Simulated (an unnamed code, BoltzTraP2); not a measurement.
# Strain and the band edges of LiTlF2 (invented, alpha-NaFeO2 type)

What does a small strain do to the gap and valleys of LiTlF2 (invented, alpha-NaFeO2 type)? The cell was relaxed beforehand at this level; its volume lies 7.8 % under that of the starting entry.

Calculated with the unnamed code; DFT PBEsol, scalar-relativistic, plane waves, PAW.

Report form: the programs' logs are mostly left out.

## (1) Starting point

Symmetry: R-3m, No. 166, trigonal system. Conventional cell: a = 3.249 Å, b = 3.249 Å, c = 18.029 Å, α = 90.00°, β = 90.00°, γ = 120.00°. Nearest to Li lie 6 F at 2.16 Å. Tl has 6 F at 2.70 Å nearest. Nearest to F lie 3 Li at 2.16 Å. Farther neighbours and most contacts between anions are not listed.

## (2) Tight relaxation

The runs that follow take small differences, which need a base closer to rest than an ordinary relaxation gives.

Contents of input.yaml:

```yaml
crystal:
  lattice:
    - [1.6247421522, 0.938045319, 6.009651161]
    - [-1.6247421522, 0.938045319, 6.009651161]
    - [0.0, -1.8760906379, 6.009651161]
  atoms:
    - { symbol: Li, position: [1.0, 0.0, 0.0] }
    - { symbol: Tl, position: [0.5, 0.5, 0.5] }
    - { symbol: F, position: [0.2745153569, 0.2745153569, 0.2745153569] }
    - { symbol: F, position: [0.7254846431, 0.7254846431, 0.7254846431] }
kpoints:
  mp_grid: { grid: [12, 12, 12] }
hamiltonian:
  xc: pbesol
scf:
  occupations: { method: fixed }
output:
  forces: true
  stress: true
  eigenvalues: true
relax:
  adjacent_minimum: "off"
  f_tol: 0.001
  max_steps: 60
  cell: { stress_tol: 0.01 }
```

Started as:

```sh
dft run input.yaml --threads 2 --pin off --max-ram 5120MiB --backend cpu --events-out ev --progress --plain --runs-dir out
```

Run time: 26 s. Hardware: 2 threads of Intel Xeon Platinum 8259CL at 2.50GHz (Skylake/Cascade Lake), shared host; peak memory 0.53 GiB; 51 s of CPU time.

Relaxation path:

| step | energy less that of the first step (eV) | largest force component (eV/Å) | pressure (GPa) | volume (Å³) |
| --- | --- | --- | --- | --- |
| 1 | 0.0000 | 0.0001 | -0.01 | 54.96 |
| 2 | 0.0000 | 0.0007 | -0.01 | 54.94 |
| 3 | -0.0001 | 0.0009 | 0.00 | 54.93 |
| 4 | -0.0001 | 0.0002 | 0.00 | 54.93 |
| 5* | 0.0000 | 0.0002 | 0.00 | 54.93 |

Relaxation steps marked * repeat the geometry before them on a plane-wave basis chosen anew for their cell, so energy and pressure can jump there.

The run keeps the 12 symmetry operations that it works with, so distortions that break them were not tested.

| conventional cell, symmetrised | before | after | change |
| --- | --- | --- | --- |
| a (Å) | 3.249 | 3.248 | -0.1 % |
| b (Å) | 3.249 | 3.248 | -0.1 % |
| c (Å) | 18.029 | 18.041 | +0.1 % |
| volume (Å³/atom) | 13.74 | 13.73 | -0.0 % |

Final coordinates:

```cif
data_structure
_symmetry_space_group_name_H-M 'P 1'
_symmetry_Int_Tables_number 1
_cell_length_a 6.2992
_cell_length_b 6.2992
_cell_length_c 6.2992
_cell_angle_alpha 29.877
_cell_angle_beta 29.877
_cell_angle_gamma 29.877
_cell_volume 54.93
loop_
_atom_site_label
_atom_site_type_symbol
_atom_site_fract_x
_atom_site_fract_y
_atom_site_fract_z
_atom_site_occupancy
Li1 Li 0.00000 0.00000 0.00000 1
Tl2 Tl 0.50000 0.50000 0.50000 1
F3 F 0.27451 0.27451 0.27451 1
F4 F 0.72549 0.72549 0.72549 1
```

Numbers from this step:

| Item | Value |
| --- | --- |
| free energy | -13102.5918 eV |
| pressure | -0.002810 GPa |
| energy per atom | -3275.6479 eV |
| volume per atom | 13.73 Å³ |
| VBM k | 0, 0.25, -0.3333 |
| CBM k | 0, -0.5, -0.5 |
| gap on the ground-state mesh | 1.437 eV |
| direct gap on the ground-state mesh | 1.989 eV |

The cell shrank by 0.0 % in volume.

## (3) Effective masses

The curvature is taken from levels at small steps around each extremum, in 13 directions and at two step lengths.

Contents of input.yaml:

```yaml
crystal:
  lattice:
    - [1.6238469423, 0.9375284693, 6.0137002556]
    - [-1.6238469423, 0.9375284693, 6.0137002556]
    - [0.0, -1.8750569385, 6.0137002556]
  atoms:
    - { symbol: Li, position: [1.0, 0.0, 0.0] }
    - { symbol: Tl, position: [0.5, 0.5, 0.5] }
    - { symbol: F, position: [0.274508195, 0.274508195, 0.274508195] }
    - { symbol: F, position: [0.725491805, 0.725491805, 0.725491805] }
kpoints:
  mp_grid: { grid: [12, 12, 12] }
hamiltonian:
  xc: pbesol
scf:
  occupations: { method: gaussian, width: 0.01 }
  n_extra_bands: 10
output:
  eigenvalues: true
  eigenstates:
    kpoints:
      - [0.0, -0.5, -0.5]
      - [0.002067546, -0.502067546, -0.5]
      - [0.001193698, -0.498806302, -0.502387397]
      - [0.007656881, -0.492343119, -0.492343119]
      - [0.002306048, -0.500617904, -0.501688144]
      - [0.000617904, -0.502306048, -0.498311856]
      - [0.006876208, -0.496047743, -0.494585768]
      - [-0.003952257, -0.506876208, -0.505414232]
      [... 98 more points cut here ...]
checkpoint:
  read: start.run
  write: ck
  compress: false
  write_wavefunctions: false
  write_every: 100000
```

Run time: 7.8 s. Hardware: 2 threads; peak memory 0.53 GiB.

Numbers from this step:

| Property | Result |
| --- | --- |
| free energy | -13102.5919 eV |
| energy per atom | -3275.6480 eV |
| gap | 1.406 eV |
| least direct gap at the extrema | 1.989 eV |

Principal masses from central differences at 0.008 and 0.03 1/Å; none where several bands meet, where no mass tensor could be fitted or where the gap at the point is too small for a parabola. Band extrema:

| band | point | k1 | k2 | k3 | valleys in the zone | degeneracy | E - E_VBM (eV) | direct gap there (eV) | m1 (m_e) | m2 (m_e) | m3 (m_e) | DOS mass of one valley (m_e) | conductivity mass (m_e) | non-parabolicity (1/eV) |
| --- | --- | --- | --- | --- | --- | --- | --- | --- | --- | --- | --- | --- | --- | --- |
| conduction | F | 0 | -0.5 | -0.5 | 3 | 1 | 1.406 | 1.989 | 0.118 | 0.604 | 0.938 | 0.406 | 0.268 | 0.39 |
| valence | (0.09,0.44,-0.19) | 0.0893 | 0.4382 | -0.1856 | 12 | 1 | 0 | 2.973 | 0.501 | 1.17 | 55.8 | 3.2 | 1.05 | - |

The refined gap is 1.406 eV, 32 meV under the value on the ground-state mesh, which misses an extremum. Spin–orbit coupling is left out, and with these heavy atoms it can move the edges and change the masses.

## (4) Strained cell: uniform, +0.5 %

Uniform scaling of the cell gives the volume potentials and the stiffness against it.

The cell differs from the one that the last finished run ended in (a 6.299 → 6.331 Å, b 6.299 → 6.331 Å, c 6.299 → 6.331 Å).

Contents of input.yaml:

```yaml
crystal:
  lattice:
    - [1.631966177, 0.9422161116, 6.0437687568]
    - [-1.631966177, 0.9422161116, 6.0437687568]
    - [0.0, -1.8844322232, 6.0437687568]
  atoms:
    - { symbol: Li, position: [1.0, 0.0, 0.0] }
    - { symbol: Tl, position: [0.5, 0.5, 0.5] }
    - { symbol: F, position: [0.274508195, 0.274508195, 0.274508195] }
    - { symbol: F, position: [0.725491805, 0.725491805, 0.725491805] }
kpoints:
  mp_grid: { grid: [9, 9, 9] }
hamiltonian:
  xc: pbesol
scf:
  occupations: { method: gaussian, width: 0.01 }
  n_extra_bands: 7
output:
  forces: true
  stress: true
  eigenvalues: true
  eigenstates:
    kpoints:
      - [0.0, 0.5, 0.5]
      - [0.5, 0.0, 0.5]
      - [0.5, 0.5, 0.0]
      - [-0.089325028, -0.438185822, 0.185646726]
      - [-0.089325028, 0.185646726, -0.438185822]
      - [-0.438185822, -0.089325028, 0.185646726]
      - [0.185646726, -0.089325028, -0.438185822]
      - [-0.438185822, 0.185646726, -0.089325028]
      - [0.185646726, -0.438185822, -0.089325028]
  write_potential: true
  volumetric_format: npy
relax:
  adjacent_minimum: "off"
  f_tol: 0.002
  max_steps: 30
```

Elapsed: 9 s, on 2 threads; peak memory 0.46 GiB.

The steps of the relaxation:

| step | energy less that of the first step (eV) | largest force component (eV/Å) |
| --- | --- | --- |
| 1 | 0.0000 | 0.0410 |
| 2 | -0.0002 | 0.0120 |
| 3 | -0.0002 | 0.0000 |

The run keeps the 12 symmetry operations that it works with, so distortions that break them were not tested.

The relaxed structure:

```xyz
4
Lattice="1.6320 0.9422 6.0438 -1.6320 0.9422 6.0438 0.0000 -1.8844 6.0438" Properties=species:S:1:pos:R:3 pbc="T T T"
Li    1.6320    0.9422    6.0438
Tl    0.0000    0.0000    9.0657
F     0.0000    0.0000    4.9715
F     0.0000    0.0000   13.1598
```

From the run's Fermi level; bands 1 to 15 are filled. Levels at the listed points:

| k1 | k2 | k3 | band 13 (eV) | band 14 (eV) | band 15 (eV) | band 16 (eV) | band 17 (eV) | band 18 (eV) |
| --- | --- | --- | --- | --- | --- | --- | --- | --- |
| 0 | 0.5 | 0.5 | -2.697 | -2.67 | -1.416 | 0.6251 | 6.502 | 8.191 |
| 0.5 | 0 | 0.5 | -2.697 | -2.67 | -1.416 | 0.6251 | 6.502 | 8.191 |
| 0.5 | 0.5 | 0 | -2.697 | -2.67 | -1.416 | 0.6251 | 6.502 | 8.191 |
| -0.0893 | -0.4382 | 0.1856 | -3.226 | -2.944 | -0.8444 | 2.164 | 3.557 | 7.18 |
| -0.0893 | 0.1856 | -0.4382 | -3.226 | -2.944 | -0.8444 | 2.164 | 3.557 | 7.18 |
| -0.4382 | -0.0893 | 0.1856 | -3.226 | -2.944 | -0.8444 | 2.164 | 3.557 | 7.18 |
| 0.1856 | -0.0893 | -0.4382 | -3.226 | -2.944 | -0.8444 | 2.164 | 3.557 | 7.18 |
| -0.4382 | 0.1856 | -0.0893 | -3.226 | -2.944 | -0.8444 | 2.164 | 3.557 | 7.18 |
| 0.1856 | -0.4382 | -0.0893 | -3.226 | -2.944 | -0.8444 | 2.164 | 3.557 | 7.18 |

The pressure is -0.72 GPa.

From the first step to the last the energy fell by 0.000 eV, and the largest move was 0.006 Å (F3 and 1 other atom alike).

## (5) Strained cell: uniform, -0.5 %

The same strain reversed: the difference of the two runs gives the linear term.

The cell differs from the one that the last finished run ended in (a 6.331 → 6.268 Å, b 6.331 → 6.268 Å, c 6.331 → 6.268 Å).

input.yaml, as its differences from that of step 4:

```diff
@@ -2,5 +2,5 @@
   lattice:
-    - [1.631966177, 0.9422161116, 6.0437687568]
-    - [-1.631966177, 0.9422161116, 6.0437687568]
-    - [0.0, -1.8844322232, 6.0437687568]
+    - [1.6157277076, 0.9328408269, 5.9836317543]
+    - [-1.6157277076, 0.9328408269, 5.9836317543]
+    - [0.0, -1.8656816538, 5.9836317543]
   atoms:
```

Elapsed: 8.7 s, on 2 threads; peak memory 0.46 GiB.

Relaxation path:

| step | energy less that of the first step (eV) | largest force component (eV/Å) |
| --- | --- | --- |
| 1 | 0.0000 | 0.0432 |
| 2 | -0.0002 | 0.0110 |
| 3 | -0.0002 | 0.0000 |

The run keeps the 12 symmetry operations that it works with, so distortions that break them were not tested.

Final coordinates:

```
Li Tl F
1.0
     1.61573    0.93284    5.98363
    -1.61573    0.93284    5.98363
     0.00000   -1.86568    5.98363
Li Tl F
1 1 2
Direct
  0.00000 0.00000 0.00000
  0.50000 0.50000 0.50000
  0.27482 0.27482 0.27482
  0.72518 0.72518 0.72518
```

From the run's Fermi level; bands 1 to 15 are filled. Levels at the listed points:

| k1 | k2 | k3 | band 13 (eV) | band 14 (eV) | band 15 (eV) | band 16 (eV) | band 17 (eV) | band 18 (eV) |
| --- | --- | --- | --- | --- | --- | --- | --- | --- |
| 0 | 0.5 | 0.5 | -2.744 | -2.728 | -1.38 | 0.5546 | 6.6 | 8.328 |
| 0.5 | 0 | 0.5 | -2.744 | -2.728 | -1.38 | 0.5546 | 6.6 | 8.328 |
| 0.5 | 0.5 | 0 | -2.744 | -2.728 | -1.38 | 0.5546 | 6.6 | 8.328 |
| -0.0893 | -0.4382 | 0.1856 | -3.299 | -3.005 | -0.7855 | 2.15 | 3.588 | 7.285 |
| -0.0893 | 0.1856 | -0.4382 | -3.299 | -3.005 | -0.7855 | 2.15 | 3.588 | 7.285 |
| -0.4382 | -0.0893 | 0.1856 | -3.299 | -3.005 | -0.7855 | 2.15 | 3.588 | 7.285 |
| 0.1856 | -0.0893 | -0.4382 | -3.299 | -3.005 | -0.7855 | 2.15 | 3.588 | 7.285 |
| -0.4382 | 0.1856 | -0.0893 | -3.299 | -3.005 | -0.7855 | 2.15 | 3.588 | 7.285 |
| 0.1856 | -0.4382 | -0.0893 | -3.299 | -3.005 | -0.7855 | 2.15 | 3.588 | 7.285 |

The pressure is 0.77 GPa.

From the first step to the last the energy fell by 0.000 eV, and the largest move was 0.006 Å (F4 and 1 other atom alike).

## (6) Strained cell: along x, +0.5 %

A stretch along x gives the potentials and stresses for that axis.

input.yaml, as its differences from that of step 5:

```diff
@@ -2,5 +2,5 @@
   lattice:
-    - [1.6157277076, 0.9328408269, 5.9836317543]
-    - [-1.6157277076, 0.9328408269, 5.9836317543]
-    - [0.0, -1.8656816538, 5.9836317543]
+    - [1.631966177, 0.9375284693, 6.0137002556]
+    - [-1.631966177, 0.9375284693, 6.0137002556]
+    - [0.0, -1.8750569385, 6.0137002556]
   atoms:
```

Wall time 27 s (2 threads); peak memory 0.55 GiB; 52 s of CPU time.

Step by step:

| step | energy less that of the first step (eV) | largest force component (eV/Å) |
| --- | --- | --- |
| 1 | 0.0000 | 0.0101 |
| 2 | 0.0000 | 0.0079 |
| 3 | -0.0001 | 0.0046 |
| 4 | -0.0001 | 0.0003 |

Forces are held to the 4 operations that the run works with; a distortion that breaks them can't arise in this run.

Final coordinates:

```
Li Tl F
1.0
     1.63197    0.93753    6.01370
    -1.63197    0.93753    6.01370
     0.00000   -1.87506    6.01370
Li Tl F
1 1 2
Cartesian
  1.6320 0.9375 6.0137
  0.0000 0.0000 9.0206
  0.0000 -0.0071 4.9511
  0.0000 0.0071 13.0900
```

From the run's Fermi level; bands 1 to 15 are filled. Levels at the listed points:

| k1 | k2 | k3 | band 13 (eV) | band 14 (eV) | band 15 (eV) | band 16 (eV) | band 17 (eV) | band 18 (eV) |
| --- | --- | --- | --- | --- | --- | --- | --- | --- |
| 0 | 0.5 | 0.5 | -2.716 | -2.694 | -1.418 | 0.6117 | 6.518 | 8.261 |
| 0.5 | 0 | 0.5 | -2.716 | -2.694 | -1.418 | 0.6117 | 6.518 | 8.261 |
| 0.5 | 0.5 | 0 | -2.719 | -2.701 | -1.385 | 0.6069 | 6.538 | 8.152 |
| -0.0893 | -0.4382 | 0.1856 | -3.255 | -2.971 | -0.8304 | 2.16 | 3.578 | 7.204 |
| -0.0893 | 0.1856 | -0.4382 | -3.257 | -2.966 | -0.8206 | 2.159 | 3.557 | 7.212 |
| -0.4382 | -0.0893 | 0.1856 | -3.255 | -2.971 | -0.8304 | 2.16 | 3.578 | 7.204 |
| 0.1856 | -0.0893 | -0.4382 | -3.257 | -2.966 | -0.8206 | 2.159 | 3.557 | 7.212 |
| -0.4382 | 0.1856 | -0.0893 | -3.257 | -2.972 | -0.8338 | 2.175 | 3.57 | 7.2 |
| 0.1856 | -0.4382 | -0.0893 | -3.257 | -2.972 | -0.8338 | 2.175 | 3.57 | 7.2 |

## (7) Strained cell: along x, -0.5 %

input.yaml, as its differences from that of step 6:

```diff
@@ -2,4 +2,4 @@
   lattice:
-    - [1.631966177, 0.9375284693, 6.0137002556]
-    - [-1.631966177, 0.9375284693, 6.0137002556]
+    - [1.6157277076, 0.9375284693, 6.0137002556]
+    - [-1.6157277076, 0.9375284693, 6.0137002556]
     - [0.0, -1.8750569385, 6.0137002556]
```

Wall time 32 s (2 threads); peak memory 0.56 GiB.

Relaxation path:

| step | energy less that of the first step (eV) | largest force component (eV/Å) |
| --- | --- | --- |
| 1 | 0.0000 | 0.0101 |
| 2 | 0.0000 | 0.0079 |
| 3 | -0.0001 | 0.0043 |
| 4 | -0.0001 | 0.0058 |
| 5 | -0.0001 | 0.0001 |

The run keeps the 4 symmetry operations that it works with, so distortions that break them were not tested.

The relaxed structure:

```
Li Tl F
1.0
     1.61573    0.93753    6.01370
    -1.61573    0.93753    6.01370
     0.00000   -1.87506    6.01370
Li Tl F
1 1 2
Direct
  0.00000 0.00000 0.00000
  0.50000 0.50000 0.50000
  0.27582 0.27582 0.27208
  0.72418 0.72418 0.72792
```

From the run's Fermi level; bands 1 to 15 are filled. Levels at the listed points:

| k1 | k2 | k3 | band 13 (eV) | band 14 (eV) | band 15 (eV) | band 16 (eV) | band 17 (eV) | band 18 (eV) |
| --- | --- | --- | --- | --- | --- | --- | --- | --- |
| 0 | 0.5 | 0.5 | -2.722 | -2.698 | -1.375 | 0.5719 | 6.587 | 8.261 |
| 0.5 | 0 | 0.5 | -2.722 | -2.698 | -1.375 | 0.5719 | 6.587 | 8.261 |
| 0.5 | 0.5 | 0 | -2.718 | -2.693 | -1.409 | 0.5767 | 6.565 | 8.371 |
| -0.0893 | -0.4382 | 0.1856 | -3.267 | -2.974 | -0.7972 | 2.159 | 3.571 | 7.264 |
| -0.0893 | 0.1856 | -0.4382 | -3.264 | -2.979 | -0.8074 | 2.159 | 3.593 | 7.255 |
| -0.4382 | -0.0893 | 0.1856 | -3.267 | -2.974 | -0.7972 | 2.159 | 3.571 | 7.264 |
| 0.1856 | -0.0893 | -0.4382 | -3.264 | -2.979 | -0.8074 | 2.159 | 3.593 | 7.255 |
| -0.4382 | 0.1856 | -0.0893 | -3.265 | -2.973 | -0.7936 | 2.143 | 3.579 | 7.268 |
| 0.1856 | -0.4382 | -0.0893 | -3.265 | -2.973 | -0.7936 | 2.143 | 3.579 | 7.268 |

From the first step to the last the energy fell by 0.000 eV, and the largest move was 0.007 Å (F4 and 1 other atom alike).

## (8) Strained cell: along z, +0.5 %

A stretch along z gives the potentials and stresses for that axis.

input.yaml, as its differences from that of step 7:

```diff
@@ -2,5 +2,5 @@
   lattice:
-    - [1.6157277076, 0.9375284693, 6.0137002556]
-    - [-1.6157277076, 0.9375284693, 6.0137002556]
-    - [0.0, -1.8750569385, 6.0137002556]
+    - [1.6238469423, 0.9375284693, 6.0437687568]
+    - [-1.6238469423, 0.9375284693, 6.0437687568]
+    - [0.0, -1.8750569385, 6.0437687568]
   atoms:
```

The job ended after 9.5 s (2 threads; peak memory 0.46 GiB).

From the run's Fermi level; bands 1 to 15 are filled. Levels at the listed points:

| k1 | k2 | k3 | band 13 (eV) | band 14 (eV) | band 15 (eV) | band 16 (eV) | band 17 (eV) | band 18 (eV) |
| --- | --- | --- | --- | --- | --- | --- | --- | --- |
| 0 | 0.5 | 0.5 | -2.698 | -2.667 | -1.394 | 0.5899 | 6.557 | 8.264 |
| 0.5 | 0 | 0.5 | -2.698 | -2.667 | -1.394 | 0.5899 | 6.557 | 8.264 |
| 0.5 | 0.5 | 0 | -2.698 | -2.667 | -1.394 | 0.5899 | 6.557 | 8.264 |
| -0.0893 | -0.4382 | 0.1856 | -3.233 | -2.948 | -0.8148 | 2.154 | 3.571 | 7.238 |
| -0.0893 | 0.1856 | -0.4382 | -3.233 | -2.948 | -0.8148 | 2.154 | 3.571 | 7.238 |
| -0.4382 | -0.0893 | 0.1856 | -3.233 | -2.948 | -0.8148 | 2.154 | 3.571 | 7.238 |
| 0.1856 | -0.0893 | -0.4382 | -3.233 | -2.948 | -0.8148 | 2.154 | 3.571 | 7.238 |
| -0.4382 | 0.1856 | -0.0893 | -3.233 | -2.948 | -0.8148 | 2.154 | 3.571 | 7.238 |
| 0.1856 | -0.4382 | -0.0893 | -3.233 | -2.948 | -0.8148 | 2.154 | 3.571 | 7.238 |

(Continued in part 2 of 2.)

[Launcher and loader lines and one remark on files are left out of these logs.]

[Logs are printed without paths, hosts, clocks, repeated set-up lines and the standing remarks that a program may print on its own settings, such as how far it seeks lower states.]

[Hosts, paths, dates, database ids (printed as entryN), source tags and the programs' standing remarks are cut or masked in the printed files.]
